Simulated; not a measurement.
# Be10PtAu (Au on 50 % of the Pt sites, one arrangement): spectral function in the small cell's zone, part 2 of 3

Aim: the bands of Be10PtAu (Au on 50 % of the Pt sites, one arrangement) unfolded onto the small cell's zone, to see what the second element does to them. Spin–orbit coupling is left out of the bands unless a step names it.

DFT, PBE, plane-wave PAW, default files, scalar-relativistic (the session's first sound run).

So far: The starting structure; Relaxation.

The structure was built from a prototype and need not be the compound's stable phase.

### 3. Unfolding onto the small cell

The supercell folds the bands of 4 small cells together. Projecting each state on the small cell's wave vectors undoes that and gives the initial-state part of what angle-resolved photoemission maps, without matrix elements.

input.yaml reads:

```yaml
crystal:
  lattice:
    - [6.02980207, 0.0, 0.0]
    - [0.0, 6.02980207, 0.0]
    - [0.0, 0.0, 6.02980207]
  atoms:
    - { symbol: Au, position: [0.0, 0.0, 0.0] }
    - { symbol: Pt, position: [0.5, 0.5, 0.0] }
    - { symbol: Au, position: [0.5, 0.0, 0.5] }
    - { symbol: Pt, position: [0.0, 0.5, 0.5] }
    - { symbol: Be, position: [0.626688448, 0.378704548, 0.626688448] }
    - { symbol: Be, position: [0.1233644285, 0.8709678523, 0.6233644285] }
    - { symbol: Be, position: [0.126688448, 0.378704548, 0.126688448] }
    - { symbol: Be, position: [0.6233644285, 0.8709678523, 0.1233644285] }
    - { symbol: Be, position: [0.626688448, 0.621295452, 0.373311552] }
    - { symbol: Be, position: [0.1233644285, 0.1290321477, 0.3766355715] }
    - { symbol: Be, position: [0.126688448, 0.621295452, 0.873311552] }
    - { symbol: Be, position: [0.6233644285, 0.1290321477, 0.8766355715] }
    - { symbol: Be, position: [0.373311552, 0.621295452, 0.626688448] }
    - { symbol: Be, position: [0.8766355715, 0.1290321477, 0.6233644285] }
    - { symbol: Be, position: [0.873311552, 0.621295452, 0.126688448] }
    - { symbol: Be, position: [0.3766355715, 0.1290321477, 0.1233644285] }
    - { symbol: Be, position: [0.373311552, 0.378704548, 0.373311552] }
    - { symbol: Be, position: [0.8766355715, 0.8709678523, 0.3766355715] }
    - { symbol: Be, position: [0.873311552, 0.378704548, 0.873311552] }
    - { symbol: Be, position: [0.3766355715, 0.8709678523, 0.8766355715] }
    - { symbol: Be, position: [0.75, 0.7374298262, 0.75] }
    - { symbol: Be, position: [0.25, 0.2625701738, 0.75] }
    - { symbol: Be, position: [0.25, 0.7374298262, 0.25] }
    - { symbol: Be, position: [0.75, 0.2625701738, 0.25] }
kpoints:
  mp_grid: { grid: [6, 6, 6] }
scf:
  occupations: { method: fermi_dirac, width: 0.05 }
  n_extra_bands: 25
hamiltonian:
  xc: pbe
  pseudopotentials: { kind: paw }
output:
  forces: true
  stress: true
  efg: { contact_densities: true }
  dos:
    projected:
      site_lists:
        Au1: [0, 2]
        Pt2: [1, 3]
        Be5: [4, 6, 8, 10, 12, 14, 16, 18]
        Be6: [5, 7, 9, 11, 13, 15, 17, 19]
        Be21: [20, 21, 22, 23]
    de: 0.05
    e_range: [-30, 12]
    method: { smearing: { sigma: 0.1, scheme: gaussian } }
  eigenstates:
    kpoints:
      - [0.0, 0.0, 0.0]
      - [0.0, 0.0, -0.1]
      - [0.0, 0.0, -0.2]
      - [0.0, 0.0, -0.3]
      - [0.0, 0.0, -0.4]
      - [0.0, 0.0, -0.5]
      # [... 33 more points ...]
      - [0.25, 0.0, 0.0]
      - [0.125, 0.0, 0.0]
    e_range: [-9.0, 4.0]
    unfold: { supercell_matrix: [[-1, 1, 1], [1, -1, 1], [1, 1, -1]] }
```

Run with:

```console
$ dft run input.yaml --threads 4 --pin off --max-ram 12288MiB --backend cpu --events-out ev --progress --plain --runs-dir out
```

Numbers of over 12 decimals in the logs are rounded to 6 here.

The program printed:

```text
[...]
Pt, Au: output.efg is read without spin–orbit coupling, which moves field gradients at and beside such atoms by some per cent and up to a factor of two; PAW files take it under magnetization.noncollinear and magnetization.spin_orbit
[...]
Crystal: 24 atoms, lattice volume = 219.235 Å³
Basis set: ecut = 420 eV, 4337 PW (Γ), exchange–correlation on 90×90×90 points (8 copies of the dense FFT grid, shifted against one another)
Bands: 82, of which v1, the nominal top of the filled ones, is band 57 counted from 1 (56 counted from 0)
Symmetry: 16 space group operations
[...]
k-points: 40 of 216 (time reversal used)
[...]
SCF iter   1: F=—  HF=-53206.582654 eV  |F-HF|=—  |Δ(HF+E_count)|=         —  Δρ=2.85e-3  dr2=1.88e-2  ethr=1.77e-3  ⟨swp⟩=8.9  Hψ=17819  notcnv=0  defer=349
[...]
SCF iter   7: F=-53206.575979 eV  HF=-53206.575979 eV  |F-HF|=1.74e-8  |Δ(HF+E_count)|=   1.90e-7  Δρ=2.99e-6  dr2=2.37e-8  ethr=8.77e-11  ⟨swp⟩=12.9  Hψ=18443  notcnv=0
SCF 1 converged in 7 iterations: F = -53206.575979 eV  dr2 = 2.37e-8
[...]
NSCF: frozen V_eff on 41 k-points
SCF converged after 7 iterations
Free energy (F): -53206.575979 eV
[...]
Internal energy: -53206.550734 eV  (E = F + TS)
E sigma→0 (E₀):  -53206.563356 eV
Entropy (-TS):   -0.025244 eV (-1.052 meV/atom)
Fermi energy:    12.929813 eV
[...]
--- Forces (eV/Å), atoms counted from 1 ---
  atom   1  Au     0.00000000     0.00000000    -0.00000000
  atom   2  Pt    -0.00000000     0.00000000     0.00000000
  atom   3  Au    -0.00000000     0.00000000    -0.00000000
  atom   4  Pt    -0.00000000     0.00000000     0.00000000
  atom   5  Be     0.00584616    -0.01508533     0.00584616
  atom   6  Be     0.00713730    -0.00619717     0.00713730
  atom   7  Be     0.00584616    -0.01508533     0.00584616
  atom   8  Be     0.00713730    -0.00619717     0.00713730
  atom   9  Be     0.00584616     0.01508533    -0.00584616
  atom  10  Be     0.00713730     0.00619717    -0.00713730
  atom  11  Be     0.00584616     0.01508533    -0.00584616
  atom  12  Be     0.00713730     0.00619717    -0.00713730
  atom  13  Be    -0.00584616     0.01508533     0.00584616
  atom  14  Be    -0.00713730     0.00619717     0.00713730
  atom  15  Be    -0.00584616     0.01508533     0.00584616
  atom  16  Be    -0.00713730     0.00619717     0.00713730
  atom  17  Be    -0.00584616    -0.01508533    -0.00584616
  atom  18  Be    -0.00713730    -0.00619717    -0.00713730
  atom  19  Be    -0.00584616    -0.01508533    -0.00584616
  atom  20  Be    -0.00713730    -0.00619717    -0.00713730
  atom  21  Be    -0.00000000    -0.00027474     0.00000000
  atom  22  Be    -0.00000000     0.00027474     0.00000000
  atom  23  Be    -0.00000000    -0.00027474    -0.00000000
  atom  24  Be    -0.00000000     0.00027474    -0.00000000
  max |Σ_I F_I| component: 2.08e-17 eV/Å
--- Stress (GPa, compression-positive) ---
        1.387102      -0.000000       0.000000
       -0.000000       1.864167       0.000000
        0.000000       0.000000       1.387102
  P = ⅓ Tr σ = 1.5461 GPa (15.461 kbar)
--- PAW observables at the nuclei: V_zz in 10²¹ V/m², potentials from the cell's mean, atoms counted from 1 ---
  atom   1  Au V_zz =    +1.017008   η = 0.0000   by run symmetry: allowed
            electrostatic potential = -16450.458772 V   contact ρ = 13078727.106818 e/Å³
  atom   2  Pt V_zz =    -1.970873   η = 0.0000   by run symmetry: allowed
            electrostatic potential = -16113.674680 V   contact ρ = 12084570.095705 e/Å³
  atom   3  Au V_zz =    +1.017008   η = 0.0000   by run symmetry: allowed
            electrostatic potential = -16450.458772 V   contact ρ = 13078727.106818 e/Å³
  atom   4  Pt V_zz =    -1.970873   η = 0.0000   by run symmetry: allowed
            electrostatic potential = -16113.674680 V   contact ρ = 12084570.095705 e/Å³
  atom   5  Be V_zz =    -0.392109   η = 0.3091   by run symmetry: allowed
            electrostatic potential = -248.716583 V   contact ρ = 238.619957 e/Å³
  atom   6  Be V_zz =    -0.441007   η = 0.2930   by run symmetry: allowed
            electrostatic potential = -248.609251 V   contact ρ = 238.612909 e/Å³
  atom   7  Be V_zz =    -0.392109   η = 0.3091   by run symmetry: allowed
            electrostatic potential = -248.716583 V   contact ρ = 238.619957 e/Å³
  atom   8  Be V_zz =    -0.441007   η = 0.2930   by run symmetry: allowed
            electrostatic potential = -248.609251 V   contact ρ = 238.612909 e/Å³
  atom   9  Be V_zz =    -0.392109   η = 0.3091   by run symmetry: allowed
            electrostatic potential = -248.716583 V   contact ρ = 238.619957 e/Å³
  atom  10  Be V_zz =    -0.441007   η = 0.2930   by run symmetry: allowed
            electrostatic potential = -248.609251 V   contact ρ = 238.612909 e/Å³
  atom  11  Be V_zz =    -0.392109   η = 0.3091   by run symmetry: allowed
            electrostatic potential = -248.716583 V   contact ρ = 238.619957 e/Å³
  atom  12  Be V_zz =    -0.441007   η = 0.2930   by run symmetry: allowed
            electrostatic potential = -248.609251 V   contact ρ = 238.612909 e/Å³
  atom  13  Be V_zz =    -0.392109   η = 0.3091   by run symmetry: allowed
            electrostatic potential = -248.716583 V   contact ρ = 238.619957 e/Å³
  atom  14  Be V_zz =    -0.441007   η = 0.2930   by run symmetry: allowed
            electrostatic potential = -248.609251 V   contact ρ = 238.612909 e/Å³
  atom  15  Be V_zz =    -0.392109   η = 0.3091   by run symmetry: allowed
            electrostatic potential = -248.716583 V   contact ρ = 238.619957 e/Å³
  atom  16  Be V_zz =    -0.441007   η = 0.2930   by run symmetry: allowed
            electrostatic potential = -248.609251 V   contact ρ = 238.612909 e/Å³
  atom  17  Be V_zz =    -0.392109   η = 0.3091   by run symmetry: allowed
            electrostatic potential = -248.716583 V   contact ρ = 238.619957 e/Å³
  atom  18  Be V_zz =    -0.441007   η = 0.2930   by run symmetry: allowed
            electrostatic potential = -248.609251 V   contact ρ = 238.612909 e/Å³
  atom  19  Be V_zz =    -0.392109   η = 0.3091   by run symmetry: allowed
            electrostatic potential = -248.716583 V   contact ρ = 238.619957 e/Å³
  atom  20  Be V_zz =    -0.441007   η = 0.2930   by run symmetry: allowed
            electrostatic potential = -248.609251 V   contact ρ = 238.612909 e/Å³
  atom  21  Be V_zz =    -0.118355   η = 0.9115   by run symmetry: allowed
            electrostatic potential = -246.752892 V   contact ρ = 238.163312 e/Å³
  atom  22  Be V_zz =    -0.118355   η = 0.9115   by run symmetry: allowed
            electrostatic potential = -246.752892 V   contact ρ = 238.163312 e/Å³
  atom  23  Be V_zz =    -0.118355   η = 0.9115   by run symmetry: allowed
            electrostatic potential = -246.752892 V   contact ρ = 238.163312 e/Å³
  atom  24  Be V_zz =    -0.118355   η = 0.9115   by run symmetry: allowed
            electrostatic potential = -246.752892 V   contact ρ = 238.163312 e/Å³
--- Band table (eV; the first three rows and the last of 40) ---
  k-point 0: bands = [... 53 lower, 11.6980, 11.9918, 11.9918, 12.1938, 12.1938, 12.3960, 14.8058, 15.3307, ... 21 higher]
  k-point 1: bands = [... 53 lower, 11.4782, 11.6618, 11.8526, 12.2591, 12.2696, 12.3581, 14.5110, 15.1991, ... 21 higher]
  k-point 2: bands = [... 53 lower, 11.2529, 11.3211, 11.3434, 12.3962, 12.4210, 12.4433, 13.3045, 16.1388, ... 21 higher]
  k-point 39: bands = [... 53 lower, 10.6384, 10.7464, 10.7464, 14.1475, 14.1475, 14.4410, 14.4410, 14.4952, ... 21 higher]
```

Wall time 32 s (4 threads of Intel Xeon Platinum 8488C (Sapphire Rapids), shared host); peak memory 1.3 GiB; 2 min of CPU time.

This step gave:

* pressure: 1.546 GPa
* zero of energy: Fermi level
* share of occupied states in no projected shell: 0.1821 of the occupied states in the window
* DOS at the Fermi level: 2.954 states/eV/cell

A(k,E), total over k along the path and E. Zero: Fermi level.

Values in eV⁻¹, 12 rows by 16 columns, each cell a mean:
```
2.79 0.20 0.01 0.01 0.02 0.26 0.95 1.30 2.32 3.28 1.83 1.26 1.16 0.94 0.51 0.02
0.49 0.16 0.02 0.02 0.02 0.10 1.00 0.46 0.74 0.29 1.09 1.61 1.44 0.52 0.05 0.02
0.11 0.70 0.12 0.05 0.07 0.77 0.21 0.71 0.14 0.11 0.10 0.10 0.08 0.51 0.22 0.05
1.57 0.34 0.88 0.92 0.92 0.21 0.05 0.68 1.17 1.73 0.47 0.07 0.05 0.11 1.06 0.93
1.38 1.38 0.09 0.11 0.13 0.13 0.26 0.37 1.36 1.19 1.66 1.00 0.17 0.49 0.72 0.24
0.11 1.41 0.72 0.72 0.92 0.97 1.36 1.07 0.50 0.13 0.60 1.05 1.72 0.68 0.16 0.75
0.13 0.55 2.32 0.48 0.32 0.98 0.72 0.91 0.15 0.13 0.45 0.98 1.14 1.29 0.69 0.34
1.02 0.77 1.04 2.21 2.22 1.49 1.37 1.14 1.07 1.03 0.96 0.45 0.37 0.90 1.38 2.10
0.88 0.64 0.96 2.27 1.73 1.59 1.57 1.08 0.79 0.91 1.09 2.01 2.02 1.91 2.31 2.09
2.09 2.47 2.10 1.44 1.77 1.43 1.29 1.47 1.98 2.04 1.83 1.37 1.36 1.31 0.72 1.46
1.89 1.70 1.73 1.28 1.21 1.41 1.68 2.25 2.06 1.90 2.01 1.52 1.39 1.52 1.81 1.36
0.14 0.17 0.28 0.79 1.21 1.95 1.02 0.27 0.15 0.15 0.18 0.78 0.91 1.39 2.08 1.11
```
Columns: k along the path (Å⁻¹) from 0 to 4.68 (not evenly spaced); rows upwards: E (eV) from -8.7 to 2.68.

Peaks of A(k,E) at the labelled points: for each region the eleven nearest the zero at most, each over 6 % of that point's highest, and the highest may be left out; weight and spread sum the levels within three half widths or 0.3 eV, so near peaks share levels. Peaks of the spectral function, the first 40 of 59 rows:

| point | weight on | E (eV) | A (1/eV) | weight near the peak | rms spread of levels (eV) |
| --- | --- | --- | --- | --- | --- |
| Γ | total | -7.06 | 5.921 | 1.72 | 0 |
| Γ | total | -6.68 | 6.08 | 2.119 | 0.049 |
| Γ | total | -5.7 | 1.367 | 0.368 | 0 |
| Γ | total | -5.18 | 2.05 | 0.63 | 0.022 |
| Γ | total | -4.26 | 3.232 | 0.999 | 0 |
| Γ | total | -1.22 | 2.633 | 2.58 | 0.124 |
| Γ | total | -0.94 | 6.6 | 2.58 | 0.124 |
| Γ | total | -0.54 | 1.774 | 0.422 | - |
| Γ | total | 1.88 | 3.488 | 0.992 | 0 |
| Γ | total | 2.42 | 9.16 | 2.956 | 0.019 |
| X | total | -7.94 | 3.389 | 1 | 0 |
| X | total | -7.54 | 3.426 | 1 | 0 |
| X | total | -6.34 | 3.428 | 1.5 | 0.083 |
| X | total | -5.64 | 2.239 | 1.5 | 0.134 |
| X | total | -5.36 | 3.968 | 2 | 0.166 |
| X | total | -4.66 | 6.438 | 2.5 | 0.07 |
| X | total | -2.96 | 1.716 | 0.5 | - |
| X | total | -2.54 | 1.711 | 0.5 | - |
| X | total | -0.74 | 3.197 | 1 | 0 |
| U | total | -6.24 | 1.614 | 0.782 | 0.131 |
| U | total | -5.98 | 1.834 | 0.782 | 0.131 |
| U | total | -5.6 | 3.158 | 1.201 | 0.094 |
| U | total | -4.74 | 2.992 | 1.494 | 0.099 |
| U | total | -4.56 | 3.035 | 1.494 | 0.099 |
| U | total | -3.74 | 2.675 | 0.873 | 0.084 |
| U | total | -3.44 | 1.418 | 0.341 | 0 |
| U | total | -2.28 | 2.33 | 0.989 | 0.078 |
| U | total | 0.04 | 3.122 | 0.982 | 0 |
| K | total | -6.78 | 1.866 | 1.055 | 0.135 |
| K | total | -6.36 | 2.321 | 0.73 | 0.041 |
| K | total | -5.64 | 2.311 | 0.617 | - |
| K | total | -5.28 | 2.916 | 0.756 | - |
| K | total | -4.98 | 3.242 | 0.883 | - |
| K | total | -4.5 | 2.645 | 0.902 | 0.094 |
| K | total | -3.64 | 3.197 | 0.977 | - |
| K | total | -2.6 | 1.15 | 0.97 | 0.13 |
| K | total | -2.32 | 2.408 | 1.028 | 0.142 |
| K | total | 0.08 | 3.135 | 0.984 | 0 |
| L | total | -5.86 | 1.95 | 0.5 | 0 |
| L | total | -5.5 | 2.161 | 1.5 | 0.142 |

The DOS has structure finer than the step of the table below, so its rows give means over 1 eV, whole bins alone (the curve runs from -13.4 to 6.33 eV). Peaks (eV: height): total -7.5: 14.8, -7.0: 16.8, -6.3: 17.7, -5.4: 18.5; Be 2s -9.4: 3.44, -7.6: 5.88, -4.2: 3.13, -3.4: 4.59; Au 5d -7.0: 11.7, -6.3: 10.2; Pt 5d -5.4: 11.5, -4.8: 6.25, -3.3: 3.12; Be 2p* -2.3: 4.93, 3.1: 5.93, 4.4: 5.78, 5.6: 9.61.

* holds the states left over by the projection beside any projected weight of its own, shared among the starred shells. DOS against E, zero at the Fermi level; means over each step; 7 of 9 lines; values in states/eV/cell:

| E (eV) | total | Be 2s | Au 5d | Pt 5d | Be 2p* | Au 6s | Pt 6s |
| --- | --- | --- | --- | --- | --- | --- | --- |
| -12 | 0.107 | 0.0778 | 1.3e-5 | 0 | 5.8e-4 | 0.0148 | 0.0134 |
| -11 | 1.54 | 1.10 | 0.00501 | 0.00379 | 0.0118 | 0.221 | 0.191 |
| -10 | 2.87 | 1.91 | 0.0699 | 0.0456 | 0.0362 | 0.432 | 0.364 |
| -9 | 3.59 | 2.14 | 0.312 | 0.148 | 0.0688 | 0.458 | 0.436 |
| -8 | 9.12 | 4.60 | 3.13 | 0.719 | 0.273 | 0.174 | 0.138 |
| -7 | 13.9 | 2.54 | 8.24 | 1.80 | 0.614 | 0.221 | 0.361 |
| -6 | 13.3 | 2.05 | 4.78 | 4.73 | 0.737 | 0.491 | 0.406 |
| -5 | 11.1 | 1.58 | 1.36 | 6.40 | 0.811 | 0.411 | 0.382 |
| -4 | 7.20 | 2.55 | 0.613 | 2.04 | 1.39 | 0.145 | 0.183 |
| -3 | 9.30 | 2.91 | 0.510 | 1.75 | 3.19 | 0.143 | 0.150 |
| -2 | 6.47 | 1.23 | 0.178 | 0.556 | 3.57 | 0.119 | 0.0993 |
| -1 | 1.94 | 0.313 | 0.0654 | 0.152 | 1.14 | 0.0198 | 0.0235 |
| 0 | 3.37 | 0.846 | 0.148 | 0.362 | 1.64 | 0.0256 | 0.0274 |
| 1 | 3.65 | 0.646 | 0.117 | 0.211 | 2.19 | 0.0200 | 0.0204 |
| 2 | 5.06 | 1.56 | 0.0910 | 0.210 | 2.49 | 0.110 | 0.1000 |
| 3 | 7.87 | 1.91 | 0.111 | 0.238 | 4.36 | 0.201 | 0.170 |
| 4 | 7.35 | 1.94 | 0.0784 | 0.163 | 3.99 | 0.216 | 0.168 |
| 5 | 8.18 | 2.16 | 0.0737 | 0.153 | 4.63 | 0.0991 | 0.139 |

Sums over each group's atoms; a table of it gives point samples, which can step over narrow peaks. DOS of the group against E, zero at the Fermi level; values in states/eV:

| E (eV) | Au1: Au 5d | Pt2: Pt 5d | Be6: Be 2s | Be5: Be 2s | Be21: Be 2s | Au1: Au 6s | Pt2: Pt 6s |
| --- | --- | --- | --- | --- | --- | --- | --- |
| -13 | 0 | 0 | 0 | 0 | 0 | 0 | 0 |
| -12 | 0 | 0 | 1.8e-4 | 1.8e-4 | 8.3e-5 | 8.2e-5 | 7.5e-5 |
| -11 | 0.00313 | 0.00238 | 0.406 | 0.402 | 0.194 | 0.201 | 0.172 |
| -10 | 0.0616 | 0.0413 | 0.786 | 0.843 | 0.370 | 0.465 | 0.347 |
| -9 | 0.321 | 0.152 | 0.861 | 0.819 | 0.232 | 0.456 | 0.454 |
| -8 | 2.81 | 0.656 | 1.98 | 1.95 | 0.610 | 0.198 | 0.126 |
| -7 | 10.4 | 1.54 | 0.746 | 0.977 | 0.324 | 0.228 | 0.341 |
| -6 | 4.08 | 4.41 | 0.834 | 0.961 | 0.322 | 0.367 | 0.448 |
| -5 | 0.858 | 5.42 | 0.722 | 0.299 | 0.209 | 0.340 | 0.401 |
| -4 | 0.583 | 1.92 | 1.16 | 0.851 | 0.244 | 0.102 | 0.155 |
| -3 | 0.412 | 1.64 | 0.952 | 1.29 | 0.385 | 0.142 | 0.143 |
| -2 | 0.188 | 0.582 | 0.545 | 0.581 | 0.223 | 0.142 | 0.125 |
| -1 | 0.0456 | 0.0882 | 0.0739 | 0.0944 | 0.0353 | 0.0333 | 0.0406 |
| 0 | 0.143 | 0.332 | 0.210 | 0.190 | 0.392 | 0.0273 | 0.0277 |
| 1 | 0.121 | 0.212 | 0.243 | 0.257 | 0.120 | 0.0213 | 0.0227 |
| 2 | 0.0948 | 0.214 | 0.547 | 0.548 | 0.687 | 0.126 | 0.0692 |
| 3 | 0.132 | 0.229 | 0.700 | 0.690 | 0.479 | 0.210 | 0.163 |
| 4 | 0.0663 | 0.131 | 0.679 | 0.647 | 0.534 | 0.303 | 0.166 |
| 5 | 0.0640 | 0.134 | 0.839 | 0.798 | 0.163 | 0.0789 | 0.109 |
| 6 | 0.0362 | 0.0917 | 0.383 | 0.453 | 0.422 | 0.0629 | 0.0802 |

This run's widths, added to any smearing of the DOS itself: Gaussian 0.2 eV, Lorentzian 0.05 eV plus 0.08 an eV of depth. Table of intensity by binding energy, zero at the Fermi level; values in % of the maximum within 13 eV:

| binding energy (eV) | 21.2 eV | 150 eV | 1486.7 eV | 8047.8 eV | 9251.7 eV |
| --- | --- | --- | --- | --- | --- |
| -1 | 1.04 | 1.01 | 0.791 | 0.808 | 0.812 |
| 0 | 8.47 | 6.98 | 3.87 | 3.93 | 3.95 |
| 1 | 9.83 | 6.03 | 3.65 | 4.07 | 4.18 |
| 2 | 29.4 | 20.6 | 11.2 | 12.2 | 12.5 |
| 3 | 47.3 | 41.5 | 25.7 | 26.0 | 26.2 |
| 4 | 47.2 | 45.3 | 33.6 | 33.6 | 33.7 |
| 5 | 76.3 | 70.5 | 72.6 | 72.8 | 72.9 |
| 6 | 88.5 | 91.9 | 93.2 | 94.1 | 94.1 |
| 7 | 85.4 | 99.8 | 96.6 | 97.5 | 97.4 |
| 8 | 52.1 | 63.4 | 43.1 | 43.6 | 43.7 |
| 9 | 21.2 | 27.2 | 12.7 | 14.9 | 15.6 |
| 10 | 13.6 | 18.2 | 5.89 | 8.09 | 8.74 |
| 11 | 6.79 | 10.1 | 2.88 | 4.08 | 4.44 |
| 12 | - | 3.67 | 1.48 | 1.82 | 1.93 |
| 13 | - | 1.74 | 0.933 | 1.06 | 1.09 |

Maxima picked by a test of local sharpness, so broad peaks and shoulders can be missing; peaks within 0.45 eV of a curve's cut are left out. Valence peaks, by row:

| photon energy (eV) | binding energy (eV) | height (% of the maximum within 13 eV) | main shell | its share (%) |
| --- | --- | --- | --- | --- |
| 21.2 | 6.9 | 85.83 | Au 5d | 59.9 |
| 21.2 | 5.45 | 100 | Pt 5d | 64.99 |
| 21.2 | 3.3 | 57.96 | Pt 5d | 39.74 |
| 21.2 | 1.15 | 11.3 | Be 2p* | 47.72 |
| 21.2 | 0.35 | 16.42 | Be 2s | 35.49 |
| 150 | 6.95 | 100 | Au 5d | 65.68 |
| 150 | 6.25 | 94.97 | Au 5d | 55.11 |
| 150 | 5.5 | 94.77 | Pt 5d | 53.25 |
| 150 | 3.35 | 53.18 | Be 2s | 48.44 |
| 150 | 0.35 | 14.21 | Be 2s | 54.95 |
| 1487 | 6.9 | 98.03 | Au 5d | 78.7 |
| 1487 | 6.25 | 96.24 | Au 5d | 64.1 |
| 1487 | 5.45 | 100 | Pt 5d | 66.79 |
| 1487 | 3.35 | 34.25 | Pt 5d | 69.66 |
| 1487 | 0.4 | 7.891 | Pt 5d | 64.56 |
| 8048 | 6.85 | 99.07 | Au 5d | 76.98 |
| 8048 | 6.25 | 97.48 | Au 5d | 63.18 |
| 8048 | 5.45 | 100 | Pt 5d | 63.82 |
| 8048 | 3.35 | 34 | Pt 5d | 67.05 |
| 8048 | 0.4 | 7.876 | Pt 5d | 61.81 |
| 9252 | 6.85 | 98.99 | Au 5d | 76.49 |
| 9252 | 6.25 | 97.55 | Au 5d | 62.69 |
| 9252 | 5.45 | 100 | Pt 5d | 63.15 |
| 9252 | 3.35 | 34.05 | Pt 5d | 66.26 |
| 9252 | 0.4 | 7.9 | Pt 5d | 60.98 |

Shapes are the site's partial DOS without matrix elements, which overweights lines from ligand s bands. Intensity against emission energy less the core level's binding energy, zero at the Fermi level; read off at these points; values in % of the unpolarised maximum:

| emission energy less the core level's binding energy (eV) | Au L-beta5 | Pt L-beta5 |
| --- | --- | --- |
| -13.00 | 20.9 | 15.1 |
| -12.50 | 24.0 | 17.0 |
| -12.00 | 27.6 | 19.4 |
| -11.50 | 32.1 | 22.2 |
| -11.00 | 37.4 | 25.6 |
| -10.50 | 43.8 | 29.6 |
| -10.00 | 51.3 | 34.4 |
| -9.50 | 60.0 | 40.2 |
| -9.00 | 69.5 | 46.9 |
| -8.50 | 79.3 | 54.6 |
| -8.00 | 88.3 | 63.2 |
| -7.50 | 95.4 | 72.3 |
| -7.00 | 99.4 | 81.4 |
| -6.78 | 100.0 | 85.2 |
| -6.50 | 99.6 | 89.7 |
| -6.00 | 96.1 | 96.0 |
| -5.50 | 89.8 | 99.5 |
| -5.28 | 86.3 | 100.0 |
| -5.00 | 81.6 | 99.6 |
| -4.50 | 72.8 | 96.3 |
| -4.00 | 64.2 | 90.5 |
| -3.50 | 56.2 | 83.0 |
| -3.00 | 48.9 | 74.6 |
| -2.50 | 42.5 | 66.0 |
| -2.00 | 36.9 | 57.7 |
| -1.50 | 32.1 | 50.1 |
| -1.00 | 28.0 | 43.3 |
| -0.50 | 24.4 | 37.3 |
| 0.00 | 21.4 | 32.2 |
| 0.50 | 18.8 | 27.8 |
| 1.00 | 16.6 | 24.1 |

[end of part 2 of 3]

[Logs are printed without paths, hosts, clocks, repeated set-up lines and the standing remarks that a program may print on its own settings, such as how far it seeks lower states.]

[Hosts, paths, dates, database ids (printed as entryN), source tags and the programs' standing remarks are cut or masked in the printed files.]

[Maps of the electrostatic potential energy from the program leave out the sawtooth potential of an applied field or a dipole correction, so their vacuum need not be flat; work functions include it.]
